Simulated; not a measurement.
**The 1T-PbSSe monolayer between two gates**

Aim: charge, voltage and capacitance of the 1T-PbSSe monolayer in a field-effect set-up.

Calculated with an electronic-structure code; plane-wave DFT, PBE-D3(BJ), built-in PAW, in the first sound run; inputs show where later runs differ.

## 1. Set-up

The cell holds 3 atoms: 1 Se, 1 Pb and 1 S. Its edges and angles: a = 3.521 Å, b = 3.521 Å, c = 36.559 Å, α = 90.0°, β = 90.0°, γ = 120.0°. Vacuum lies along c.

## 2. Relaxing the slab

The starting cell is a guess, so the in-plane lattice and the atoms are relaxed first, with the slab cut off from its images along the normal.

Input file input.yaml:

```yaml
crystal:
  lattice:
    - [3.520592, 0.0, 0.0]
    - [-1.760296, 3.0489221084, 0.0]
    - [0.0, 0.0, 36.5589195938]
  atoms:
    - { symbol: Se, position: [0.6666666667, 0.3333333333, 0.4622674901] }
    - { symbol: Pb, position: [0.0, 0.0, 0.5036569363] }
    - { symbol: S, position: [0.3333333333, 0.6666666667, 0.5377325099] }
  periodic: [true, true, false]
kpoints:
  mp_grid: { grid: [12, 12, 1] }
hamiltonian:
  xc: pbe
  dispersion: d3bj
scf:
  occupations: { method: fermi_dirac, width: 0.05 }
  convergence: { dr2_threshold: 1.0e-09 }
relax:
  f_tol: 0.004
  max_steps: 90
  cell: {}
output:
  write_potential: true
  write_density: true
  volumetric_format: npy
```

On the command line:

```
dft run input.yaml --threads 4 --pin off --max-ram 6144MiB --backend cpu --events-out ev --progress --plain --runs-dir out
```

Numbers of over 12 decimals in the logs are rounded to 6 here.

Log:

```text
Warning: relax.cell: scf.convergence.dr2_threshold = 1e-9 eV is looser than the 1.84286471109e-10 eV advised for a relaxation that steers and ends on the stress (1e-10 eV for each atom of the cell: 3, times the square of relax.cell.stress_2d_tol = 0.05 N/m over 12.8 Å (the atoms' height at the walk's start and 5 Å past either face), 3.919e-2 GPa, over a crystal's default 0.05). What an SCF threshold leaves in a stress goes as its square root, and in the free energy as the threshold itself, and one threshold admits the most on a small cell: [figures from the program's tests cut] Set scf.convergence.dr2_threshold to 1.84286471109e-10 eV or tighter. [rest of the remark cut]
Engine: dft, x86_64-unknown-linux-gnu
Pseudopotentials: kind: paw
Pseudopotential: Se, paw, valence charge 16, recommended cutoff 420 eV (normal), Se.paw
Pseudopotential: Pb, paw, valence charge 14, recommended cutoff 420 eV (normal), Pb.paw
Pseudopotential: S, paw, valence charge 6, recommended cutoff 420 eV (normal), S.paw
Functional definition: PBE
  parameter kappa = 0.804
  parameter beta = 0.066725
  exchange = pbe_x(kappa = kappa, mu = beta*pi^2/3)
  correlation = pbe_c(beta = beta)
Crystal: 3 atoms, lattice volume = 392.424 Å³
Basis set: ecut = 420 eV, 7617 PW (Γ), exchange–correlation on 48×48×500 points (8 copies of the dense FFT grid, shifted against one another)
Bands: 22, of which v1, the nominal top of the filled ones, is band 18 counted from 1 (17 counted from 0)
Symmetry: 6 space group operations
Space group: P3m1 (ITA 156), of the structure as read, at distance tolerance 7.3e-5 Å
k-points: 19 of 144 (time reversal used)
Non-local potential: Se, projectors of the file, l = 0: 2, l = 1: 2, l = 2: 3, l = 3: 1
Non-local potential: Pb, projectors of the file, l = 0: 2, l = 1: 2, l = 2: 2, l = 3: 2
Non-local potential: S, projectors of the file, l = 0: 2, l = 1: 2, l = 2: 2
PAW form: soft (Blöchl's): semilocal exchange-correlation on the pseudo side does not see the compensation charge
PAW one-centre angular grid: Se, 590 points (default); XC on 64 Gauss nodes
PAW one-centre angular grid: Pb, 590 points (default); XC on 64 Gauss nodes
PAW one-centre angular grid: S, 110 points (default); XC on 64 Gauss nodes
Initial density: superposition of atomic densities (neutral atoms: chi_scale 0, normalization atom), corrected by the library's trained network
Initial wavefunctions: pseudopotential atomic-orbital guess
Functional: x = pbe(κ = 0.804, μ = 0.219515), c = pbe(β = 0.066725)
SCF iter   1: F=—  HF=-18275.824700 eV  |F-HF|=—  |Δ(HF+E_count)|=         —  Δρ=1.45e-3  dr2=3.84e-2  ethr=1.77e-3  ⟨swp⟩=19.6  Hψ=4446  notcnv=0
preconditioner: auto → Resta (q_TF=auto, 1.832 Å⁻¹)  ε∞=1.4  [insulator: Δε(μ)=0.541 eV  Ē_g=15.074 eV  σ=0.050 eV  W_gap=0.99  n_scr=20 (ndim 8)  ℏωp=9.6 eV  f_vac=0.817  D(μ)=0.01/eV (n_scr^D=0)  ε∞_Penn≈1.4  vacuum switching on, ρ_ref=1.6e-2 e/Å³]
SCF iter   2: F=—  HF=-18275.840314 eV  |F-HF|=—  |Δ(HF+E_count)|=   1.56e-2  Δρ=1.94e-3  dr2=1.75e-1  ethr=1.07e-4  ⟨swp⟩=5.6  Hψ=1270  notcnv=0
preconditioner: auto → LDOS  [insulator: Δε(μ)=0.329 eV  Ē_g=15.057 eV  σ=0.050 eV  W_gap=0.93  n_scr=20 (ndim 8)  ℏωp=9.6 eV  f_vac=0.817  D(μ)=0.07/eV (n_scr^D=2)  ε∞_Penn≈1.4  β→1.0]
SCF iter   3: F=—  HF=-18275.823309 eV  |F-HF|=—  |Δ(HF+E_count)|=   1.70e-2  Δρ=5.12e-4  dr2=5.41e-3  ethr=1.07e-4  ⟨swp⟩=5.3  Hψ=1069  notcnv=0
SCF iter   4: F=—  HF=-18275.822404 eV  |F-HF|=—  |Δ(HF+E_count)|=   9.05e-4  Δρ=2.38e-4  dr2=9.53e-4  ethr=1.50e-5  ⟨swp⟩=3.3  Hψ=882  notcnv=0
SCF iter   5: F=—  HF=-18275.822167 eV  |F-HF|=—  |Δ(HF+E_count)|=   2.36e-4  Δρ=3.54e-5  dr2=7.97e-6  ethr=2.65e-6  ⟨swp⟩=3.1  Hψ=684  notcnv=0
SCF iter   6: F=—  HF=-18275.822139 eV  |F-HF|=—  |Δ(HF+E_count)|=   2.85e-5  Δρ=1.55e-5  dr2=1.11e-6  ethr=2.21e-8  ⟨swp⟩=4.0  Hψ=1109  notcnv=0
SCF iter   7: F=—  HF=-18275.822124 eV  |F-HF|=—  |Δ(HF+E_count)|=   1.47e-5  Δρ=4.68e-6  dr2=5.89e-8  ethr=3.08e-9  ⟨swp⟩=2.9  Hψ=803  notcnv=0
SCF iter   8: F=—  HF=-18275.822124 eV  |F-HF|=—  |Δ(HF+E_count)|=   8.16e-8  Δρ=1.47e-6  dr2=1.08e-8  ethr=1.64e-10  ⟨swp⟩=3.6  Hψ=1014  notcnv=0
SCF iter   9: F=-18275.822124 eV  HF=-18275.822124 eV  |F-HF|=8.55e-10  |Δ(HF+E_count)|=   3.22e-9  Δρ=3.38e-7  dr2=4.98e-10  ethr=2.78e-12  ⟨swp⟩=11.7  Hψ=3980  notcnv=0
SCF 1 converged in 9 iterations: F = -18275.822124 eV  dr2 = 4.98e-10
  greatest PAW one-centre occupation: 1.000 electrons in one spin orbital (limit 2), on the Se atom at site 0 (counted from 0), in its partial waves of l = 2
relax step   1: F+E_penalty+E_count = -18275.82212408 eV  Δ(F+E_penalty+E_count) = +0.000e0 eV  max|allowed force component| = 5.855e0 eV/Å  Δτ_max = 0.0000 Å  P = +23.667 N/m  Ω = 392.424 Å³  fix = [c, alpha, beta]  reactions: c +0.000 N/m  (9 SCF iters, accepted)
Crystal: 3 atoms, lattice volume = 401.356 Å³
Basis set: ecut = 420 eV, 7725 PW (Γ), exchange–correlation on 48×48×500 points (8 copies of the dense FFT grid, shifted against one another)
Initial density: handed on by an earlier stage of this run
Initial wavefunctions: those handed on with the density
iter 1 solved again at ethr=3.83e-4 eV; its pass at ethr=3.10e-3 eV (dr2=1.38e-1 eV) is discarded
SCF iter   1: F=—  HF=-18277.453413 eV  |F-HF|=—  |Δ(HF+E_count)|=         —  Δρ=4.63e-3  dr2=1.38e-1  ethr=3.83e-4  ⟨swp⟩=2.4  Hψ=3830  notcnv=0
preconditioner: auto → LDOS  [metal: Δε(μ)=0.079 eV  Ē_g=14.345 eV  σ=0.050 eV  W_gap=0.37  n_scr=20 (ndim 8)  ℏωp=9.5 eV  f_vac=0.807  D(μ)=0.91/eV (n_scr^D=6)  β→1.0]
SCF iter   2: F=—  HF=-18277.438011 eV  |F-HF|=—  |Δ(HF+E_count)|=   1.54e-2  Δρ=2.34e-3  dr2=6.89e-2  ethr=3.83e-4  ⟨swp⟩=4.9  Hψ=1191  notcnv=0
SCF iter   3: F=—  HF=-18277.423034 eV  |F-HF|=—  |Δ(HF+E_count)|=   1.50e-2  Δρ=7.12e-4  dr2=8.32e-3  ethr=1.91e-4  ⟨swp⟩=3.8  Hψ=903  notcnv=0
SCF iter   4: F=—  HF=-18277.421904 eV  |F-HF|=—  |Δ(HF+E_count)|=   1.13e-3  Δρ=1.92e-4  dr2=3.92e-4  ethr=2.31e-5  ⟨swp⟩=3.3  Hψ=809  notcnv=0
SCF iter   5: F=—  HF=-18277.421848 eV  |F-HF|=—  |Δ(HF+E_count)|=   5.61e-5  Δρ=5.00e-5  dr2=9.94e-6  ethr=1.09e-6  ⟨swp⟩=3.2  Hψ=857  notcnv=0
SCF iter   6: F=—  HF=-18277.421865 eV  |F-HF|=—  |Δ(HF+E_count)|=   1.72e-5  Δρ=1.48e-5  dr2=7.25e-7  ethr=2.76e-8  ⟨swp⟩=3.4  Hψ=958  notcnv=0
SCF iter   7: F=—  HF=-18277.421850 eV  |F-HF|=—  |Δ(HF+E_count)|=   1.56e-5  Δρ=4.53e-6  dr2=1.00e-7  ethr=2.01e-9  ⟨swp⟩=2.9  Hψ=946  notcnv=0
SCF iter   8: F=—  HF=-18277.421850 eV  |F-HF|=—  |Δ(HF+E_count)|=   6.28e-8  Δρ=1.04e-6  dr2=7.15e-9  ethr=2.78e-10  ⟨swp⟩=3.5  Hψ=965  notcnv=0
[...]
SCF iter   5: F=—  HF=-18278.029756 eV  |F-HF|=—  |Δ(HF+E_count)|=   1.06e-4  Δρ=2.77e-5  dr2=1.12e-5  ethr=1.60e-7  ⟨swp⟩=3.3  Hψ=861  notcnv=0
SCF iter   6: F=—  HF=-18278.029760 eV  |F-HF|=—  |Δ(HF+E_count)|=   3.60e-6  Δρ=9.64e-6  dr2=2.06e-6  ethr=3.12e-8  ⟨swp⟩=3.1  Hψ=767  notcnv=0
SCF iter   7: F=—  HF=-18278.029746 eV  |F-HF|=—  |Δ(HF+E_count)|=   1.41e-5  Δρ=3.21e-6  dr2=3.60e-8  ethr=5.73e-9  ⟨swp⟩=2.5  Hψ=610  notcnv=0
SCF iter   8: F=—  HF=-18278.029746 eV  |F-HF|=—  |Δ(HF+E_count)|=   1.00e-7  Δρ=8.65e-7  dr2=2.96e-9  ethr=1.00e-10  ⟨swp⟩=3.3  Hψ=951  notcnv=0
SCF iter   9: F=-18278.029746 eV  HF=-18278.029746 eV  |F-HF|=6.66e-10  |Δ(HF+E_count)|=   9.22e-9  Δρ=2.23e-7  dr2=2.84e-10  ethr=2.78e-12  ⟨swp⟩=12.7  Hψ=3456  notcnv=0
SCF 3 converged in 9 iterations: F = -18278.029746 eV  dr2 = 2.84e-10
relax step   3: F+E_penalty+E_count = -18278.02974600 eV  Δ(F+E_penalty+E_count) = -6.079e-1 eV  max|allowed force component| = 8.155e-1 eV/Å  Δτ_max = 0.0323 Å  P = +4.325 N/m  Ω = 440.908 Å³  energy of the carried Pulay correction = -9.133e-4 eV  fix = [c, alpha, beta]  reactions: c +0.000 N/m  (9 SCF iters, accepted)
[...]
relax step   4: F+E_penalty+E_count = -18278.15422009 eV  Δ(F+E_penalty+E_count) = -1.245e-1 eV  max|allowed force component| = 2.379e-1 eV/Å  Δτ_max = 0.0162 Å  P = +1.157 N/m  Ω = 465.549 Å³  energy of the carried Pulay correction = -1.338e-3 eV  fix = [c, alpha, beta]  reactions: c +0.000 N/m  (9 SCF iters, accepted)
[...]
relax step   5: F+E_penalty+E_count = -18278.16622938 eV  Δ(F+E_penalty+E_count) = -1.201e-2 eV  max|allowed force component| = 3.855e-2 eV/Å  Δτ_max = 0.0089 Å  P = +0.176 N/m  Ω = 474.620 Å³  energy of the carried Pulay correction = -1.488e-3 eV  fix = [c, alpha, beta]  reactions: c +0.000 N/m  (9 SCF iters, accepted)
[...]
relax step   6: F+E_penalty+E_count = -18278.16652447 eV  Δ(F+E_penalty+E_count) = -2.951e-4 eV  max|allowed force component| = 3.934e-4 eV/Å  Δτ_max = 0.0025 Å  P = +0.015 N/m  Ω = 476.084 Å³  energy of the carried Pulay correction = -1.512e-3 eV  fix = [c, alpha, beta]  reactions: c +0.000 N/m  (8 SCF iters, accepted)
Basis set: ecut = 420 eV, 9411 PW (Γ), exchange–correlation on 54×54×500 points (8 copies of the dense FFT grid, shifted against one another)
Initial wavefunctions: pseudopotential atomic-orbital guess (no wavefunctions were taken with the density)
iter 1 solved again at ethr=7.17e-7 eV; its pass at ethr=3.10e-3 eV (dr2=2.58e-4 eV) is discarded
SCF iter   1: F=—  HF=-18278.155154 eV  |F-HF|=—  |Δ(HF+E_count)|=         —  Δρ=3.80e-4  dr2=2.22e-5  ethr=7.17e-7  ⟨swp⟩=5.4  Hψ=4783  notcnv=0
preconditioner: auto → LDOS  [insulator: Δε(μ)=0.190 eV  Ē_g=13.431 eV  σ=0.050 eV  W_gap=0.73  n_scr=20 (ndim 8)  ℏωp=8.7 eV  f_vac=0.806  D(μ)=0.34/eV (n_scr^D=4)  ε∞_Penn≈1.4  β→1.0]
SCF iter   2: F=—  HF=-18278.168577 eV  |F-HF|=—  |Δ(HF+E_count)|=   1.34e-2  Δρ=1.83e-5  dr2=1.22e-5  ethr=6.18e-8  ⟨swp⟩=4.8  Hψ=1088  notcnv=0
SCF iter   3: F=—  HF=-18278.168521 eV  |F-HF|=—  |Δ(HF+E_count)|=   5.61e-5  Δρ=2.08e-5  dr2=7.76e-6  ethr=3.40e-8  ⟨swp⟩=2.3  Hψ=565  notcnv=0
SCF iter   4: F=—  HF=-18278.168555 eV  |F-HF|=—  |Δ(HF+E_count)|=   3.40e-5  Δρ=9.49e-6  dr2=2.02e-6  ethr=2.15e-8  ⟨swp⟩=2.8  Hψ=597  notcnv=0
SCF iter   5: F=—  HF=-18278.168552 eV  |F-HF|=—  |Δ(HF+E_count)|=   2.60e-6  Δρ=4.61e-6  dr2=3.43e-7  ethr=5.61e-9  ⟨swp⟩=2.1  Hψ=563  notcnv=0
SCF iter   6: F=—  HF=-18278.168555 eV  |F-HF|=—  |Δ(HF+E_count)|=   2.95e-6  Δρ=1.40e-6  dr2=1.88e-8  ethr=9.54e-10  ⟨swp⟩=2.6  Hψ=600  notcnv=0
SCF iter   7: F=-18278.168556 eV  HF=-18278.168556 eV  |F-HF|=9.27e-8  |Δ(HF+E_count)|=   6.06e-7  Δρ=2.99e-7  dr2=8.28e-10  ethr=2.78e-12  ⟨swp⟩=13.1  Hψ=3975  notcnv=0
SCF 7 converged in 7 iterations: F = -18278.168556 eV  dr2 = 8.28e-10
relax step   7: F+E_penalty+E_count = -18278.16855586 eV  Δ(F+E_penalty+E_count) = -2.031e-3 eV  max|allowed force component| = 6.826e-4 eV/Å  Δτ_max = 0.0000 Å  P = +0.047 N/m  Ω = 476.084 Å³  fix = [c, alpha, beta]  reactions: c +0.000 N/m  stress off target by 4.72e-2 N/m on what of the cell is left free  SCF on the basis re-selected at this cell (its energy is not comparable with the rows above)  (7 SCF iters)
basis re-selected at this cell: Δ(F+E_penalty+E_count) = -2.031e-3 eV, ΔP = +0.032 N/m vs the last step (what re-selecting the basis moved, of the pressure what is left beyond the Pulay correction that the steps carried, after the strain that the cell walked since its last selection, with what the two solves' SCF thresholds leave and, on support functions, any second-order correction that the steps lacked; it is no measure of the basis error at this ecutwfc). The dense FFT grid was sized anew with the basis: this SCF ran on 27×27×250 points, the steps before it on 24×24×250, so part of this shift can come from that change (see relax.cell in the input reference). [rest of the remark cut]
WARN: The input density's exchange-correlation potential varies sharply where the density is thin. Do not read a vacuum level from v_tot or v_xc, or from such a field of the output density. On a cell that repeats whose density bears no net charge and no dipole along the vacuum's axis use v_es (v_loc + v_h of the components); under efield.dipole_correction with no amplitude use v_es + v_field, which holds any external [...]
SCF converged after 7 iterations
Free energy (F): -18278.168556 eV
Harris-Foulkes:  -18278.168556 eV  (|F-HF|=9.27e-8)
Internal energy: -18278.165155 eV  (E = F + TS)
E sigma→0 (E₀):  -18278.166855 eV
Entropy (-TS):   -0.003401 eV (-1.134 meV/atom)
Fermi energy:    -6.021901 eV
--- Per-component energies (eV) ---
  E_band       = -932.245356
  E_kinetic    = 513.611470
  E_local      = -72652.077993  (includes V_loc(G=0)·N_el)
  E_nonlocal   = -214.502439
  E_hartree    = 35932.770999
  E_xc         = -418.374551
  E_vxc        = -313.568424  (∫ρ·V_xc dr)
  E_paw        = -12923.793850  (= ΣΔE_a)
  E_vpaw       = -131.246755  (= ΣTr[D̂ρ^β])
  E_aug_tail   = -0.000521  (compensation charges beyond the density's cutoff)
  E_ewald      = 31484.901004
  E_disp       = -0.699273  (pairwise vdW)
  E_smearing   = -0.003401  (= −TS)
  E_closure    = -0.000000  (closes the sum)
  Σ components = -18278.168556   (vs F -18278.168556, Δ=0.00e0)
--- Forces (eV/Å), atoms counted from 1 ---
  atom   1  Se     0.00000000    -0.00000000     0.00068174
  atom   2  Pb     0.00000000     0.00000000    -0.00015961
  atom   3  S      0.00000000     0.00000000    -0.00052484
  max |Σ_I F_I| component: 2.71e-6 eV/Å
--- 2D stress c σ (N/m, compression-positive) ---
        0.047175      -0.000000      -0.000000
        0.000000       0.047175       0.000000
       -0.000000       0.000000       0.000000
  P = ½ c Tr σ = 0.0472 N/m
--- Band table (eV; the first three rows and the last of 19) ---
  k-point 0: bands = [... 14 lower, -6.9967, -6.9967, -6.1349, -6.1349, -5.4056, -2.9396, -1.2620, -1.2620]
  k-point 1: bands = [... 14 lower, -7.3478, -7.1118, -6.5434, -6.1597, -5.0990, -2.5529, -1.4927, -1.1297]
  k-point 2: bands = [... 14 lower, -7.3970, -7.3969, -7.1235, -6.2299, -4.8602, -2.2016, -1.2858, -0.8279]
  k-point 18: bands = [... 14 lower, -9.4019, -9.1807, -7.0892, -6.9480, -5.1632, -1.0829, -1.0093, 0.3125]
  the weakly bound empty levels are not read free of the cell's end (no_gap_told)
--- Relaxed structure (6 steps of the walk, 6 accepted, 1 SCFs on fresh bases) ---
  F+E_penalty+E_count = -18278.16855586 eV   max|allowed force component| = 6.826e-4 eV/Å   (the final SCF, on the basis selected at the relaxed cell)
  cell:  # Å, volume = 476.0841 Å³
    - [3.877750, 2.6435017300052605e-17, 0]
    - [-1.938875, 3.358230, 0]
    - [0, 0, 36.5589195938]
  atoms:
    - { symbol: Se, position: [0.666667, 0.333333, 0.456204] }
    - { symbol: Pb, position: [0, 0, 0.502734] }
    - { symbol: S, position: [0.333333, 0.666667, 0.544719] }
```

Elapsed: 35 s, on 4 threads of Intel Xeon Platinum 8488C (Sapphire Rapids), shared host; peak memory 0.86 GiB; 2 min of CPU time.

The steps of the relaxation:

```
step  energy less that of the first step (eV)  largest force component (eV/Å)  volume (Å³)
   1                                   0.0000                          5.8550       392.42
   2                                  -1.5997                          2.2795       401.36
   3                                  -2.2076                          0.8155       440.91
   4                                  -2.3321                          0.2379       465.55
   5                                  -2.3441                          0.0386       474.62
   6                                  -2.3444                          0.0004       476.08
  7*                                  -2.3464                          0.0007       476.08
```

Relaxation steps marked * repeat the geometry before them on a plane-wave basis chosen anew for their cell, so energy and pressure can jump there.

The run keeps the 6 symmetry operations that it works with, so distortions that break them were not tested.

```
cell as run  before  after   change
      a (Å)   3.521  3.878  +10.1 %
      b (Å)   3.521  3.878  +10.1 %
```

The atoms that moved most (Å, along periodic axes as changes of fractional coordinates times the final cell, across vacuum about the mean position):

```csv
atom,dx,dy,dz,length
S3,0.000,0.000,0.255,0.255
Se1,0.000,0.000,-0.222,0.222
Pb2,0.000,0.000,-0.034,0.034
```

The relaxed structure:

```xyz
3
Lattice="3.8778 0.0000 0.0000 -1.9389 3.3582 0.0000 0.0000 0.0000 36.5589" Properties=species:S:1:pos:R:3
Se    1.9389    1.1194   16.6783
Pb    0.0000    0.0000   18.3794
S     0.0000    2.2388   19.9143
```

This step gave:

* energy at zero smearing: -18278.1669 eV

The lattice constant a goes from 3.521 to 3.878 Å.

[end of part 1 of 3]

[Logs are printed without paths, hosts, clocks, repeated set-up lines and the standing remarks that a program may print on its own settings, such as how far it seeks lower states.]

[Hosts, paths, dates, database ids (printed as entryN), source tags and the programs' standing remarks are cut or masked in the printed files.]

[Maps of the electrostatic potential energy from the program leave out the sawtooth potential of an applied field or a dipole correction, so their vacuum need not be flat; planar profiles and work functions include it.]
